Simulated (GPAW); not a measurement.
## 1T-ZrSe2 monolayer in an electric field

How does 1T-ZrSe2 monolayer screen a perpendicular field?

Program: GPAW 26.7.0. Level of theory: GPAW, PAW setups; layer in a repeated cell with vacuum, relaxation of atoms and in-plane cell, in the first sound run; inputs show where later runs differ. Results are calculated unless marked as measured.

**1. Set-up**

The cell holds 3 atoms: 2 Se and 1 Zr. Cell: a = 3.800 Å, b = 3.800 Å, c = 21.463 Å, α = 90.0°, β = 90.0°, γ = 120.0°. Vacuum lies along c.

**2. Relaxing the atoms**

Forces are removed first; all later runs use this geometry.

Input file run.py:

```python
import json
import numpy as np
from ase import Atoms
from ase.filters import FrechetCellFilter
from ase.optimize import BFGS
from gpaw import GPAW, PW

slab = Atoms(
    ['Se', 'Zr', 'Se'],
    positions=[
        [1.90000, 1.09697, 9.00000],
        [0.00000, 0.00000, 10.73167],
        [-0.00000, 2.19393, 12.46335]],
    cell=[[3.8, 0.0, 0.0], [-1.9, 3.2909, 0.0], [0.0, 0.0, 21.4633]],
    pbc=[True, True, True])

slab.calc = GPAW(mode=PW(600), xc='PBE', kpts={'size': (9, 9, 1), 'gamma': True},
                 occupations={'name': 'fermi-dirac', 'width': 0.05}, nbands='160%',
                 convergence={'density': 1e-05}, maxiter=200,
                 symmetry={'tolerance': 1e-3}, txt='slab.txt')
result = {}
# The in-plane cell is free; stress needs a cell that repeats along all three vectors
path = []
opt = BFGS(FrechetCellFilter(slab, mask=[1, 1, 0, 0, 0, 1]), maxstep=0.2)
opt.attach(lambda: path.append((slab.get_potential_energy(), slab.positions.tolist(), slab.get_forces().tolist())))
result['relaxed'] = bool(opt.run(fmax=0.02, steps=45))
result['path'] = path
result['cell'] = slab.cell.tolist()
print('in-plane lattice', slab.cell.cellpar().round(4)[[0, 1, 5]])
energy = slab.get_potential_energy()
fermi = slab.calc.get_fermi_level()
v = slab.calc.get_electrostatic_potential().mean((0, 1)) - fermi
n = slab.calc.get_pseudo_density().mean((0, 1))
L = slab.cell[2, 2]
z = np.arange(len(v)) * L / len(v)
low, high = slab.positions[:, 2].min(), slab.positions[:, 2].max()
below, above = np.interp([low - 6.8, high + 6.8], z, v)
slopes = [np.interp(x, z, np.gradient(v, z)) for x in (low - 6.8, high + 6.8)]
eps = np.array([[slab.calc.get_eigenvalues(k, s) for k in range(len(slab.calc.get_ibz_k_points()))]
                for s in range(slab.calc.get_number_of_spins())]) - fermi
top, bottom = eps[eps < 0].max(), eps[eps > 0].min()
dipole = slab.get_dipole_moment()[2]
print(f'energy {energy:.4f} eV, Fermi level {fermi:.4f} eV, dipole {dipole:.5f} e A')
print(f'potential 6.8 A off the faces, from the Fermi level: lower {below:.4f} eV, upper {above:.4f} eV')
print(f'slope of the potential there: lower {slopes[0]:.5f}, upper {slopes[1]:.5f} eV/A')
print(f'nearest levels on the mesh: {top:.4f} and {bottom:.4f} eV')
print('magnetic moment', round(slab.get_magnetic_moment(), 3))
result.update(energy=energy, fermi=fermi, dipole=dipole, below=below, above=above, slopes=slopes, edges=[top, bottom],
              z=z.tolist(), v=v.tolist(), n=n.tolist(), positions=slab.positions.tolist(),
              forces=slab.get_forces(apply_constraint=False).tolist(), moments=slab.get_magnetic_moments().tolist())
json.dump(result, open('result.json', 'w'))
```

On the command line:

```console
> OMP_NUM_THREADS=1 OPENBLAS_NUM_THREADS=1 python run.py
```

Log:

```text
Step          Energy          fmax
BFGS:    0      -18.265250        1.354506
BFGS:    1      -18.326796        1.158989
BFGS:    2      -18.456515        0.410028
BFGS:    3      -18.462254        0.234415
BFGS:    4      -18.465259        0.184159
BFGS:    5      -18.477481        0.119126
BFGS:    6      -18.479008        0.044534
BFGS:    7      -18.479211        0.004039
in-plane lattice [  3.7961   3.7961 120.    ]
energy -18.4791 eV, Fermi level -2.1634 eV, dipole 0.00067 e A
potential 6.8 A off the faces, from the Fermi level: lower 5.3926 eV, upper 5.3909 eV
slope of the potential there: lower 0.00033, upper 0.00036 eV/A
nearest levels on the mesh: -0.2327 and 0.2903 eV
magnetic moment 0.0
```

Elapsed: 4.4 min, on 1 thread of Arm Neoverse V2, shared host; peak memory 0.38 GiB.

This step gave:

```
dipole along the normal                    : 6.74e-4 e·Å
levels nearest the Fermi level on the mesh : -0.2327, 0.2903 eV from the Fermi level
```

Table of electrostatic potential energy of an electron (without an applied field's), less the Fermi level, planar mean by z:

```tsv
z (Å)	electrostatic potential energy of an electron (without an applied field's), less the Fermi level, planar mean (eV)
0	5.39
1	5.39
2	5.39
3	5.39
4	5.39
5	5.39
6	5.39
7	5.33
8	4.09
9	-12.5
10	-5.56
11	-13.2
12	-10.0
13	0.213
14	5.13
15	5.38
16	5.39
17	5.39
18	5.39
19	5.39
20	5.39
21	5.39
```

The pseudo valence density, planar mean oscillates, so the rows of the table below give means over windows of 1 Å about each position, cut where the curve ends. Its maxima inside the range that stand out by 2 % of the span (Å: e/Å³): 8.8: 0.303, 9.6: 0.368, 10.8: 0.848, 11.8: 0.368, 12.7: 0.303. Its minima: 9.1: 0.183, 10.0: 0.351, 11.5: 0.351, 12.4: 0.183.

Pseudo valence density, planar mean against z; means over each step:

```tsv
z (Å)	pseudo valence density, planar mean (e/Å³)
5	1.1e-5
6	2.3e-4
7	0.00478
8	0.0866
9	0.258
10	0.427
11	0.633
12	0.299
13	0.195
14	0.0196
15	9.3e-4
16	4.6e-5
```

The relaxation lowered the energy of the cell by 0.216 eV (energies extrapolated to zero smearing; the optimiser's log prints free energies). The largest force left on a free atom is 0.0020 eV/Å.

**3. Plane waves, PBE**

With the geometry fixed, the planar mean of the potential gives the vacuum level on each side.

This step: GPAW, PAW setups; slab in vacuum (GPAW 26.7.0).

The cell differs from the one that the last finished run ended in (c 21.463 → 21.162 Å).

run.py, as its differences from that of step 2:

```diff
@@ -3,4 +3,2 @@
 from ase import Atoms
-from ase.filters import FrechetCellFilter
-from ase.optimize import BFGS
 from gpaw import GPAW, PW
@@ -10,21 +8,14 @@
     positions=[
-        [1.90000, 1.09697, 9.00000],
-        [0.00000, 0.00000, 10.73167],
-        [-0.00000, 2.19393, 12.46335]],
-    cell=[[3.8, 0.0, 0.0], [-1.9, 3.2909, 0.0], [0.0, 0.0, 21.4633]],
-    pbc=[True, True, True])
+        [1.89804, 1.09584, 9.00000],
+        [0.00000, -0.00000, 10.58106],
+        [-0.00000, 2.19166, 12.16214]],
+    cell=[[3.79607, -0.0, 0.0], [-1.89804, 3.2875, 0.0], [0.0, 0.0, 21.1621]],
+    pbc=[True, True, False])
 
-slab.calc = GPAW(mode=PW(600), xc='PBE', kpts={'size': (9, 9, 1), 'gamma': True},
+slab.calc = GPAW(mode=PW(400), xc='PBE', kpts={'size': (9, 9, 1), 'gamma': True},
                  occupations={'name': 'fermi-dirac', 'width': 0.05}, nbands='160%',
                  convergence={'density': 1e-05}, maxiter=200,
+                 poissonsolver={'dipolelayer': 'xy'},
                  symmetry={'tolerance': 1e-3}, txt='slab.txt')
 result = {}
-# The in-plane cell is free; stress needs a cell that repeats along all three vectors
-path = []
-opt = BFGS(FrechetCellFilter(slab, mask=[1, 1, 0, 0, 0, 1]), maxstep=0.2)
-opt.attach(lambda: path.append((slab.get_potential_energy(), slab.positions.tolist(), slab.get_forces().tolist())))
-result['relaxed'] = bool(opt.run(fmax=0.02, steps=45))
-result['path'] = path
-result['cell'] = slab.cell.tolist()
-print('in-plane lattice', slab.cell.cellpar().round(4)[[0, 1, 5]])
 energy = slab.get_potential_energy()
```

Log:

```text
energy -18.3943 eV, Fermi level -2.1187 eV, dipole 0.00052 e A
potential 6.8 A off the faces, from the Fermi level: lower 5.3959 eV, upper 5.3906 eV
slope of the potential there: lower -0.00002, upper 0.00002 eV/A
nearest levels on the mesh: -0.2324 and 0.2900 eV
magnetic moment 0.0
```

Run time: 19 s. Hardware: 1 thread; peak memory 0.2 GiB.

Numbers from this step:

| Quantity | Value |
| --- | --- |
| dipole along the normal | 5.22e-4 e·Å |
| levels nearest the Fermi level on the mesh | -0.2324, 0.2900 eV from the Fermi level |
| upper work function | 5.391 eV |
| lower work function | 5.396 eV |
| upper ionisation energy | 5.623 eV |

Electrostatic potential energy of an electron (without an applied field's), less the Fermi level, planar mean against z:

```tsv
z (Å)	electrostatic potential energy of an electron (without an applied field's), less the Fermi level, planar mean (eV)
0.0	5.39
0.5	5.40
1.0	5.40
1.5	5.40
2.0	5.40
2.5	5.40
3.0	5.40
3.5	5.40
4.0	5.40
4.5	5.40
5.0	5.40
5.5	5.39
6.0	5.39
6.5	5.37
7.0	5.30
7.5	4.94
8.0	3.34
8.5	-3.28
9.0	-14.4
9.5	-6.54
10.0	-7.30
10.5	-15.6
11.0	-10.2
11.5	-5.22
12.0	-13.1
12.5	-7.47
13.0	2.03
13.5	4.65
14.0	5.23
14.5	5.35
15.0	5.38
15.5	5.39
16.0	5.39
16.5	5.39
17.0	5.39
17.5	5.39
18.0	5.39
18.5	5.39
19.0	5.39
19.5	5.39
20.0	5.39
20.5	5.39
21.0	5.39
```

The pseudo valence density, planar mean oscillates, so the rows of the table below give means over windows of 1 Å about each position, cut where the curve ends. Its maxima inside the range that stand out by 2 % of the span (Å: e/Å³): 8.6: 0.303, 9.5: 0.367, 10.6: 0.872, 11.7: 0.367, 12.5: 0.303. Its minima: 9.1: 0.199, 9.7: 0.349, 11.4: 0.349, 12.1: 0.199.

Table of pseudo valence density, planar mean by z; means over each step:

z (Å), pseudo valence density, planar mean (e/Å³) and a bar:
```
        5      0.000 
        6      0.000 
        7      0.008 
        8      0.122 ######
        9      0.273 ##############
       10      0.494 ##########################
       11      0.566 ##############################
       12      0.286 ###############
       13      0.161 #########
       14      0.013 #
       15      0.001 
       16      0.000
```

The layer is gapped, so the Fermi level lies somewhere inside the gap, set by smearing and numerics, and these work functions are no property of the material; the band edges below the vacuum level are. The potential is flat to 2.3e-5 eV/Å where it is read, so the vacuum is wide enough.

**4. In a field**

A uniform field along the normal polarises the slab; the atoms stay fixed, so this is the electronic response alone.

run.py, as its differences from that of step 3:

```diff
@@ -4,2 +4,3 @@
 from gpaw import GPAW, PW
+from gpaw.external import ConstantElectricField
 
@@ -18,2 +19,3 @@
                  poissonsolver={'dipolelayer': 'xy'},
+                 external=ConstantElectricField(-0.2, [0, 0, 1]),
                  symmetry={'tolerance': 1e-3}, txt='slab.txt')
```

Log:

```text
energy -18.4015 eV, Fermi level -2.1204 eV, dipole -0.07208 e A
potential 6.8 A off the faces, from the Fermi level: lower 4.8730 eV, upper 5.9182 eV
slope of the potential there: lower -0.00002, upper 0.00002 eV/A
nearest levels on the mesh: -0.2324 and 0.2900 eV
magnetic moment 0.0
```

Run time: 61 s. Hardware: 1 thread; peak memory 0.29 GiB.

Numbers from this step:

```yaml
dipole_along_the_normal: -0.07208 e·Å
potential_below_the_slab_the_applied_field_s_own_ramp_left_out: 4.873 eV from the Fermi level
potential_above_the_slab_the_applied_field_s_own_ramp_left_out: 5.918 eV from the Fermi level
```

The electrostatic potential energy of an electron (without an applied field's), less the Fermi level, planar mean by z:

```tsv
z (Å)	electrostatic potential energy of an electron (without an applied field's), less the Fermi level, planar mean (eV)
0	5.40
1	4.87
2	4.87
3	4.87
4	4.87
5	4.87
6	4.87
7	4.78
8	2.87
9	-14.7
10	-7.41
11	-10.1
12	-12.9
13	2.47
14	5.74
15	5.91
16	5.92
17	5.92
18	5.92
19	5.92
20	5.92
21	5.64
```

Force by atom:

```tsv
atom	x (eV/Å)	y (eV/Å)	z (eV/Å)	size
Se1	0.0000	-0.0001	0.0335	0.0335
Zr2	0.0000	0.0000	-0.0655	0.0655
Se3	0.0000	0.0001	0.0319	0.0319
```

The dipole is now -0.0721 e Å, against 5.2e-4 in the run without a field.

**5. Field on**

run.py, as its differences from that of step 4:

```diff
@@ -19,3 +19,3 @@
                  poissonsolver={'dipolelayer': 'xy'},
-                 external=ConstantElectricField(-0.2, [0, 0, 1]),
+                 external=ConstantElectricField(-0.1, [0, 0, 1]),
                  symmetry={'tolerance': 1e-3}, txt='slab.txt')
```

Log:

```text
energy -18.3961 eV, Fermi level -2.1191 eV, dipole -0.03604 e A
potential 6.8 A off the faces, from the Fermi level: lower 5.1326 eV, upper 5.6551 eV
slope of the potential there: lower -0.00002, upper 0.00002 eV/A
nearest levels on the mesh: -0.2324 and 0.2900 eV
magnetic moment 0.0
```

The job ended after 63 s (1 thread; peak memory 0.29 GiB).

Numbers from this step:

```yaml
dipole_along_the_normal: -0.03604 e·Å
potential_below_the_slab_the_applied_field_s_own_ramp_left_out: 5.133 eV from the Fermi level
potential_above_the_slab_the_applied_field_s_own_ramp_left_out: 5.655 eV from the Fermi level
```

Table of electrostatic potential energy of an electron (without an applied field's), less the Fermi level, planar mean by z:

```tsv
z (Å)	electrostatic potential energy of an electron (without an applied field's), less the Fermi level, planar mean (eV)
0.0	5.39
0.5	5.13
1.0	5.13
1.5	5.13
2.0	5.13
2.5	5.13
3.0	5.13
3.5	5.13
4.0	5.13
4.5	5.13
5.0	5.13
5.5	5.13
6.0	5.13
6.5	5.11
7.0	5.04
7.5	4.69
8.0	3.10
8.5	-3.48
9.0	-14.5
9.5	-6.65
10.0	-7.36
10.5	-15.6
11.0	-10.1
11.5	-5.13
12.0	-13.0
12.5	-7.28
13.0	2.25
13.5	4.90
14.0	5.49
14.5	5.62
15.0	5.65
15.5	5.65
16.0	5.65
16.5	5.65
17.0	5.66
17.5	5.66
18.0	5.66
18.5	5.66
19.0	5.66
19.5	5.66
20.0	5.66
20.5	5.66
21.0	5.51
```

The dipole is now -0.0360 e Å, against 5.2e-4 in the run without a field.

**6. Field on**

run.py, as its differences from that of step 5:

```diff
@@ -19,3 +19,3 @@
                  poissonsolver={'dipolelayer': 'xy'},
-                 external=ConstantElectricField(-0.1, [0, 0, 1]),
+                 external=ConstantElectricField(-0.05, [0, 0, 1]),
                  symmetry={'tolerance': 1e-3}, txt='slab.txt')
```

Log:

```text
energy -18.3947 eV, Fermi level -2.1188 eV, dipole -0.01802 e A
potential 6.8 A off the faces, from the Fermi level: lower 5.2627 eV, upper 5.5240 eV
slope of the potential there: lower -0.00002, upper 0.00002 eV/A
nearest levels on the mesh: -0.2324 and 0.2900 eV
magnetic moment 0.0
```

Run time: 61 s. Hardware: 1 thread; peak memory 0.29 GiB.

**7. In a field**

run.py, as its differences from that of step 6:

```diff
@@ -19,3 +19,3 @@
                  poissonsolver={'dipolelayer': 'xy'},
-                 external=ConstantElectricField(-0.05, [0, 0, 1]),
+                 external=ConstantElectricField(0.05, [0, 0, 1]),
                  symmetry={'tolerance': 1e-3}, txt='slab.txt')
```

Log:

```text
energy -18.3947 eV, Fermi level -2.1188 eV, dipole 0.01801 e A
potential 6.8 A off the faces, from the Fermi level: lower 5.5240 eV, upper 5.2628 eV
slope of the potential there: lower -0.00002, upper 0.00002 eV/A
nearest levels on the mesh: -0.2324 and 0.2900 eV
magnetic moment 0.0
```

Run time: 61 s. Hardware: 1 thread; peak memory 0.29 GiB.

Table of electrostatic potential energy of an electron (without an applied field's), less the Fermi level, planar mean by z:

```tsv
z (Å)	electrostatic potential energy of an electron (without an applied field's), less the Fermi level, planar mean (eV)
0.0	5.39
0.5	5.52
1.0	5.52
1.5	5.52
2.0	5.52
2.5	5.52
3.0	5.52
3.5	5.52
4.0	5.52
4.5	5.52
5.0	5.52
5.5	5.52
6.0	5.52
6.5	5.50
7.0	5.42
7.5	5.06
8.0	3.45
8.5	-3.19
9.0	-14.3
9.5	-6.49
10.0	-7.28
10.5	-15.6
11.0	-10.2
11.5	-5.26
12.0	-13.2
12.5	-7.55
13.0	1.92
13.5	4.53
14.0	5.10
14.5	5.23
15.0	5.25
15.5	5.26
16.0	5.26
16.5	5.26
17.0	5.26
17.5	5.26
18.0	5.26
18.5	5.26
19.0	5.26
19.5	5.26
20.0	5.26
20.5	5.26
21.0	5.33
```

**8. Field on**

run.py, as its differences from that of step 7:

```diff
@@ -19,3 +19,3 @@
                  poissonsolver={'dipolelayer': 'xy'},
-                 external=ConstantElectricField(0.05, [0, 0, 1]),
+                 external=ConstantElectricField(0.1, [0, 0, 1]),
                  symmetry={'tolerance': 1e-3}, txt='slab.txt')
```

Log:

```text
energy -18.3961 eV, Fermi level -2.1191 eV, dipole 0.03603 e A
potential 6.8 A off the faces, from the Fermi level: lower 5.6550 eV, upper 5.1326 eV
slope of the potential there: lower -0.00002, upper 0.00002 eV/A
nearest levels on the mesh: -0.2324 and 0.2900 eV
magnetic moment 0.0
```

The job ended after 61 s (1 thread; peak memory 0.29 GiB).

The dipole is now 0.0360 e Å, against 5.2e-4 in the run without a field.

**9. In a field**

run.py, as its differences from that of step 8:

```diff
@@ -19,3 +19,3 @@
                  poissonsolver={'dipolelayer': 'xy'},
-                 external=ConstantElectricField(0.1, [0, 0, 1]),
+                 external=ConstantElectricField(0.2, [0, 0, 1]),
                  symmetry={'tolerance': 1e-3}, txt='slab.txt')
```

Log:

```text
energy -18.4015 eV, Fermi level -2.1204 eV, dipole 0.07208 e A
potential 6.8 A off the faces, from the Fermi level: lower 5.9182 eV, upper 4.8731 eV
slope of the potential there: lower -0.00002, upper 0.00002 eV/A
nearest levels on the mesh: -0.2324 and 0.2900 eV
magnetic moment 0.0
```

Elapsed: 60 s, on 1 thread; peak memory 0.29 GiB.

[end of part 1 of 2]

[Logs are printed without paths, hosts, clocks, repeated set-up lines and the standing remarks that a program may print on its own settings, such as how far it seeks lower states.]

[Hosts, paths, dates, database ids (printed as entryN), source tags and the programs' standing remarks are cut or masked in the printed files.]
